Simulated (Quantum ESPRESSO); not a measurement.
# 1T-ZrS2, layer by layer, part 2 of 7

Wanted: polarisability and band edges of 1T-ZrS2, layer by layer.

Quantum ESPRESSO 7.5; plane-wave DFT, PBE, GBRV ultrasoft pseudopotentials.

So far. Step 2 (Variable-cell relaxation, 1 layer):  The last row is no step: it is a fresh SCF in the final cell with a new plane-wave basis, +0 meV from the row before.

## Step 3: SCF with pw.x, 1 layer: no field

The zero-field run is the reference. tefield and dipfield are on already, so that all runs share k-points and boundary.

Level of this step: plane-wave DFT, PBE, GBRV ultrasoft pseudopotentials (Quantum ESPRESSO 7.5).

Input file n1.f0.in:

```
&control
  prefix = 'n1.f0'
  outdir = './out'
  pseudo_dir = './pseudo'
  calculation = 'scf'
  tprnfor = .true.
  tefield = .true.
  dipfield = .true.
/
&system
  ibrav = 0
  nat = 3
  ntyp = 2
  ecutwfc = 40
  ecutrho = 200
  occupations = 'smearing'
  smearing = 'fd'
  degauss = 0.004
  edir = 3
  emaxpos = 0.97
  eopreg = 0.04
  eamp = 0.0
  nbnd = 16
/
&electrons
  conv_thr = 1e-09
  mixing_beta = 0.4
  electron_maxstep = 120
  mixing_mode = 'plain'
/
ATOMIC_SPECIES
  S   32.0600  s_pbe_v1.4.uspp.F.UPF
  Zr  91.2240  zr_pbe_v1.uspp.F.UPF
CELL_PARAMETERS angstrom
  3.64791669700000 0.00000000000000 0.00000000000000
  -1.82395834800000 3.15918853000000 0.00000000000000
  0.00000000000000 0.00000000000000 20.15080413000000
ATOMIC_POSITIONS crystal
  S   0.666666666700 0.333333333300 0.427650049800
  Zr  0.000000000000 0.000000000000 0.500000000000
  S   0.333333333300 0.666666666700 0.572349950200
K_POINTS automatic
  12 12 1 0 0 0
```

Launch:

```console
$ OMP_NUM_THREADS=1 mpirun -n 4 pw.x -nk 4 -in n1.f0.in > n1.f0.out
```

What it wrote:

```text
[banner, memory and clock lines left out]
Program PWSCF v.7.5 starts
[citation notice left out]

[...]
bravais-lattice index     =            0
     lattice parameter (alat)  =       6.8936  a.u.
     unit-cell volume          =    1567.1459 (a.u.)^3
     number of atoms/cell      =            3
     number of atomic types    =            2
     number of electrons       =        24.00
     number of Kohn-Sham states=           16
     kinetic-energy cutoff     =      40.0000  Ry
     charge density cutoff     =     200.0000  Ry
     scf convergence threshold =      1.0E-09
     mixing beta               =       0.4000
     number of iterations used =            8  plain     mixing
     Exchange-correlation= SLA  PW   PBE  PBE
                           (   1   4   3   4   0   0   0)

[...]
PseudoPot. # 1 for S  read from file:
     ./pseudo/s_pbe_v1.4.uspp.F.UPF
     Pseudo is Ultrasoft + core correction, Zval =  6.0
     Generated by new atomic code, or converted to UPF format
     Using radial grid of  907 points,  6 beta functions with:
                l(1) =   0
                l(2) =   0
                l(3) =   1
                l(4) =   1
                l(5) =   2
                l(6) =   2
     Q(r) pseudized with  8 coefficients,  rinner =    1.300   1.300   1.300
                                                       1.300   1.300

     PseudoPot. # 2 for Zr read from file:
     ./pseudo/zr_pbe_v1.uspp.F.UPF
     Pseudo is Ultrasoft + core correction, Zval = 12.0
     Generated by new atomic code, or converted to UPF format
     Using radial grid of  887 points,  6 beta functions with:
                l(1) =   0
                l(2) =   0
                l(3) =   1
                l(4) =   1
                l(5) =   2
                l(6) =   2
     Q(r) pseudized with  6 coefficients,  rinner =    1.200   1.200   1.200
                                                       1.200   1.200

     atomic species   valence    mass     pseudopotential
     S                 6.00    32.06000     S ( 1.00)
     Zr               12.00    91.22400     Zr( 1.00)

     No symmetry found

[...]
number of k points=    74  Fermi-Dirac smearing, width (Ry)=  0.0040
[...]
Dense  grid:    74787 G-vectors     FFT dimensions: (  32,  32, 180)

     Smooth grid:    53409 G-vectors     FFT dimensions: (  27,  27, 160)

     Initial potential from superposition of free atoms

     starting charge      23.9978, renormalised to      24.0000

     negative rho (up, down):  6.096E-02 0.000E+00

     Adding external electric field

     Computed dipole along edir(3) :
        Dipole                0.0000 Ry au,          0.0000 Debye
        Dipole field          0.0000 Ry au,

        Potential amp.       -0.0000 Ry
        Total length         36.5563 bohr

     Starting wfcs are   21 randomized atomic wfcs

     per-process dynamical memory:    77.8 Mb

     Self-consistent Calculation

     iteration #  1     ecut=    40.00 Ry     beta= 0.40
     Davidson diagonalization with overlap
     ethr =  1.00E-02,  avg # of iterations =  2.7

     Threshold (ethr) on eigenvalues was too large:
     Diagonalizing with lowered threshold

     Davidson diagonalization with overlap
     ethr =  8.24E-04,  avg # of iterations =  1.6

     negative rho (up, down):  6.177E-02 0.000E+00

     Adding external electric field

     Computed dipole along edir(3) :
        Dipole                0.0001 Ry au,          0.0002 Debye
        Dipole field          0.0000 Ry au,

        Potential amp.       -0.0000 Ry
        Total length         36.5563 bohr

     total energy              =    -147.65721279 Ry
     estimated scf accuracy    <       0.20233642 Ry

     iteration #  2     ecut=    40.00 Ry     beta= 0.40
[...]
negative rho (up, down):  6.239E-02 0.000E+00

[...]
Dipole               -0.0000 Ry au,         -0.0000 Debye
[...]
total energy              =    -147.68320590 Ry
     estimated scf accuracy    <       0.03943422 Ry

     iteration #  3     ecut=    40.00 Ry     beta= 0.40
[...]
negative rho (up, down):  6.290E-02 0.000E+00

[...]
Dipole                0.0000 Ry au,          0.0000 Debye
[...]
total energy              =    -147.69223175 Ry
     estimated scf accuracy    <       0.00837914 Ry

     iteration #  4     ecut=    40.00 Ry     beta= 0.40
[...]
negative rho (up, down):  6.344E-02 0.000E+00

[...]
Dipole                0.0001 Ry au,          0.0001 Debye
[...]
total energy              =    -147.69297585 Ry
     estimated scf accuracy    <       0.00140508 Ry

     iteration #  5     ecut=    40.00 Ry     beta= 0.40
[...]
negative rho (up, down):  6.348E-02 0.000E+00

[...]
Dipole               -0.0002 Ry au,         -0.0004 Debye
[...]
total energy              =    -147.69309695 Ry
     estimated scf accuracy    <       0.00030057 Ry

     iteration #  6     ecut=    40.00 Ry     beta= 0.40
[...]
negative rho (up, down):  6.346E-02 0.000E+00

[...]
Dipole                0.0007 Ry au,          0.0018 Debye
[...]
total energy              =    -147.69315789 Ry
     estimated scf accuracy    <       0.00000419 Ry

[...]
iteration # 10     ecut=    40.00 Ry     beta= 0.40
[...]
negative rho (up, down):  6.344E-02 0.000E+00

[...]
Dipole                0.0000 Ry au,          0.0000 Debye
[...]
total energy              =    -147.69316323 Ry
     estimated scf accuracy    <       0.00000009 Ry

     iteration # 11     ecut=    40.00 Ry     beta= 0.40
[...]
negative rho (up, down):  6.343E-02 0.000E+00

[...]
Dipole               -0.0000 Ry au,         -0.0000 Debye
[...]
total energy              =    -147.69316322 Ry
     estimated scf accuracy    <       0.00000004 Ry

     iteration # 12     ecut=    40.00 Ry     beta= 0.40
[...]
negative rho (up, down):  6.343E-02 0.000E+00

[...]
Dipole                0.0000 Ry au,          0.0000 Debye
[...]
total energy              =    -147.69316323 Ry
     estimated scf accuracy    <          1.9E-09 Ry

     iteration # 13     ecut=    40.00 Ry     beta= 0.40
[...]
negative rho (up, down):  6.343E-02 0.000E+00

[...]
Dipole                0.0000 Ry au,          0.0000 Debye
[...]
End of self-consistent calculation

          k = 0.0000 0.0000 0.0000 (  6623 PWs)   bands (ev):

   -51.3416 -29.4088 -29.2509 -29.2509 -14.9212 -13.7651  -6.2497  -5.0918
    -5.0918  -3.3583  -2.4759  -2.4759  -0.7894  -0.7894   0.1031   2.7574

          k = 0.0000 0.0962 0.0000 (  6608 PWs)   bands (ev):

   -51.3403 -29.4047 -29.2699 -29.2550 -14.8489 -13.7754  -6.1593  -5.2504
    -5.0488  -3.1864  -2.9479  -2.6811  -0.7211  -0.5388   0.2041   2.3976

[...]
the Fermi energy is    -1.9478 ev

!    total energy              =    -147.69316323 Ry
     estimated scf accuracy    <          1.9E-10 Ry
     smearing contrib. (-TS)   =      -0.00000017 Ry
     internal energy E=F+TS    =    -147.69316306 Ry

     The total energy is F=E-TS. E is the sum of the following terms:
     one-electron contribution =    -737.21135982 Ry
     hartree contribution      =     368.54446569 Ry
     xc contribution           =     -34.68242957 Ry
     ewald contribution        =     255.65616064 Ry
     electric field correction =       0.00000000 Ry

     convergence has been achieved in  13 iterations

     negative rho (up, down):  6.343E-02 0.000E+00

     Forces acting on atoms (cartesian axes, Ry/au):

     atom    1 type  1   force =     0.00000000    0.00000006   -0.00303988
     atom    2 type  2   force =     0.00000007   -0.00000004   -0.00000006
     atom    3 type  1   force =    -0.00000007   -0.00000002    0.00303994

     Total force =     0.004299     Total SCF correction =     0.000041

[...]
```

The job ended after 1.7 min (4 MPI ranks of Arm Neoverse N1, shared host; peak memory 0.48 GiB; 6.8 min of CPU time).

Numbers from this step:

- free energy: -2009.4679 eV
- dipole along the normal: 0 e·Å
- valence top, on the run's zero: -2.476 eV
- conduction bottom, on the run's zero: -1.367 eV
- gap by band count: 1.109 eV

The run needed 13 iterations to bring the estimated error under 1e-09 Ry; the largest force on any atom, held or free, is 0.08 eV/Å.

## Step 4: Electrostatic potential, 1 layer

The vacuum level is read from the electrostatic potential (plot_num = 11), averaged over planes.

Input file n1.f0.pot.in:

```
&inputpp
  prefix = 'n1.f0'
  outdir = './out'
  filplot = 'n1.f0.pot.dat'
  plot_num = 11
/
```

Launch:

```console
$ OMP_NUM_THREADS=1 mpirun -n 4 pp.x -in n1.f0.pot.in > n1.f0.pot.out
```

What it wrote:

```text
[banner, memory and clock lines left out]
Program POST-PROC v.7.5 starts

          URL

     ./out/n1.f0.save/

     IMPORTANT: XC functional enforced from input :
     Exchange-correlation= PBE
                           (   1   4   3   4   0   0   0)
     Any further DFT definition will be discarded
     Please, verify this is what you really want

     negative rho (up, down):  6.343E-02 0.000E+00

     Adding external electric field

     Computed dipole along edir(3) :
        Dipole                0.0000 Ry au,          0.0000 Debye
        Dipole field          0.0000 Ry au,

        Potential amp.       -0.0000 Ry
        Total length         36.5563 bohr

     Calling punch_plot, plot_num =  11

     Adding external electric field

     Computed dipole along edir(3) :
        Dipole                0.0000 Ry au,          0.0000 Debye
        Dipole field          0.0000 Ry au,

        Potential amp.       -0.0000 Ry
        Total length         36.5563 bohr

     Writing data to file  n1.f0.pot.dat
     Message from routine chdens:
     namelist plot not found or invalid, exiting
```

It took 1.3 s on 4 MPI ranks; peak memory 0.09 GiB; 4.9 s of CPU time.

This step gave:

```
slope of the potential above                                          : 9.39e-6 eV/Å
upper vacuum line continued to the top atoms, over the valence top    : 6.406 eV
slope of the potential below                                          : -5.94e-6 eV/Å
lower vacuum line continued to the bottom atoms, over the valence top : 6.406 eV
vacuum level at the upper face over the valence top of the mesh       : 6.406 eV
vacuum level at the lower face over the valence top of the mesh       : 6.406 eV
```

Electrostatic potential energy of an electron, with the sawtooth; zero at the highest filled level of the SCF mesh. The potential energy, planar mean by z:

z (Å), potential energy, planar mean (eV) and a bar from the least value:
```
      0.0        6.4 ##############################
      0.5        6.4 ##############################
      1.0        6.4 ##############################
      1.5        6.4 ##############################
      2.0        6.4 ##############################
      2.5        6.4 ##############################
      3.0        6.4 ##############################
      3.5        6.4 ##############################
      4.0        6.4 ##############################
      4.5        6.4 ##############################
      5.0        6.4 ##############################
      5.5        6.4 ##############################
      6.0        6.4 ##############################
      6.5        6.4 ##############################
      7.0        6.2 ##############################
      7.5        5.2 #############################
      8.0        0.8 ########################
      8.5       -8.1 #############
      9.0       -7.1 ##############
      9.5       -8.8 #############
     10.0      -19.8 
     10.5      -12.5 ########
     11.0       -5.9 ################
     11.5       -9.0 ############
     12.0       -2.1 ####################
     12.5        4.5 ############################
     13.0        6.0 ##############################
     13.5        6.3 ##############################
     14.0        6.4 ##############################
     14.5        6.4 ##############################
     15.0        6.4 ##############################
     15.5        6.4 ##############################
     16.0        6.4 ##############################
     16.5        6.4 ##############################
     17.0        6.4 ##############################
     17.5        6.4 ##############################
     18.0        6.4 ##############################
     18.5        6.4 ##############################
     19.0        6.4 ##############################
     19.5        6.4 ##############################
     20.0        6.4 ##############################
```

## Step 5: Ground state, 1 layer: field 0.1 V/Å

eamp is the field in Hartree atomic units (1 a.u. = 51.42 V/Å). With dipfield on, it is the field in the vacuum beside an isolated sheet. The run starts from the density of the one before.

n1.f1.in is the input of step 3 with these lines changed:

```diff
@@ -1,3 +1,3 @@
 &control
-  prefix = 'n1.f0'
+  prefix = 'n1.f1'
   outdir = './out'
@@ -21,3 +21,3 @@
   eopreg = 0.04
-  eamp = 0.0
+  eamp = 0.00194469
   nbnd = 16
@@ -29,2 +29,3 @@
   mixing_mode = 'plain'
+  startingpot = 'file'
 /
```

Launch:

```console
$ cp -r out/n1.f0.save out/n1.f1.save
$ OMP_NUM_THREADS=1 mpirun -n 4 pw.x -nk 4 -in n1.f1.in > n1.f1.out
```

What it wrote:

```text
[banner, memory and clock lines left out]
Program PWSCF v.7.5 starts
[...]
number of electrons       =        24.00
     number of Kohn-Sham states=           16
     kinetic-energy cutoff     =      40.0000  Ry
     charge density cutoff     =     200.0000  Ry
[...]
number of k points=    74  Fermi-Dirac smearing, width (Ry)=  0.0040
[...]
Dense  grid:    74787 G-vectors     FFT dimensions: (  32,  32, 180)
[...]
The initial density is read from file :
[...]
negative rho (up, down):  6.343E-02 0.000E+00
[...]
Starting wfcs are   21 randomized atomic wfcs
[...]
negative rho (up, down):  6.345E-02 0.000E+00
[...]
estimated scf accuracy    <       0.00646417 Ry
[...]
negative rho (up, down):  6.344E-02 0.000E+00
[...]
estimated scf accuracy    <       0.03924752 Ry
[...]
negative rho (up, down):  6.344E-02 0.000E+00
[...]
estimated scf accuracy    <       0.00009372 Ry
[...]
negative rho (up, down):  6.344E-02 0.000E+00
[...]
estimated scf accuracy    <       0.00003246 Ry
[...]
negative rho (up, down):  6.344E-02 0.000E+00
[...]
estimated scf accuracy    <       0.00000349 Ry
[...]
negative rho (up, down):  6.344E-02 0.000E+00
[...]
estimated scf accuracy    <       0.00000012 Ry
[...]
negative rho (up, down):  6.344E-02 0.000E+00
[...]
estimated scf accuracy    <       0.00000014 Ry
[...]
negative rho (up, down):  6.343E-02 0.000E+00
[...]
estimated scf accuracy    <          1.5E-09 Ry
[...]
negative rho (up, down):  6.343E-02 0.000E+00
[...]
estimated scf accuracy    <          9.6E-09 Ry
[...]
negative rho (up, down):  6.343E-02 0.000E+00
[...]
Computed dipole along edir(3) :
        Dipole                0.0570 Ry au,          0.1448 Debye
        Dipole field          0.0005 Ry au,
        E field amplitude [Ha a.u.]:  1.9447E-03
        Potential amp.        0.1088 Ry
        Total length         36.5563 bohr
[...]
the Fermi energy is    -1.9327 ev
!    total energy              =    -147.69327396 Ry
     estimated scf accuracy    <          9.0E-11 Ry
     smearing contrib. (-TS)   =      -0.00000017 Ry
     internal energy E=F+TS    =    -147.69327379 Ry
[...]
one-electron contribution =    -737.21085402 Ry
     hartree contribution      =     368.54402203 Ry
     xc contribution           =     -34.68240694 Ry
     ewald contribution        =     255.65616064 Ry
     electric field correction =      -0.00019551 Ry
     convergence has been achieved in  10 iterations
     negative rho (up, down):  6.343E-02 0.000E+00
[...]
Total force =     0.004723     Total SCF correction =     0.000017
[...]
```

It took 90 s on 4 MPI ranks; peak memory 0.49 GiB.

This step gave:

| Quantity | Value |
| --- | --- |
| free energy | -2009.4694 eV |
| Fermi energy | -1.933 eV |
| dipole along the normal | 0.03015 e·Å |
| valence top, on the run's zero | -2.461 eV |
| conduction bottom, on the run's zero | -1.352 eV |

(Part 2 of 7 ends here.)

[Logs are printed without paths, hosts, clocks, repeated set-up lines and the standing remarks that a program may print on its own settings, such as how far it seeks lower states.]

[Hosts, paths, dates, database ids (printed as entryN), source tags and the programs' standing remarks are cut or masked in the printed files.]

[Maps of the electrostatic potential energy from the unnamed code leave out the sawtooth potential of an applied field or a dipole correction, so their vacuum need not be flat; planar profiles and work functions include it.]
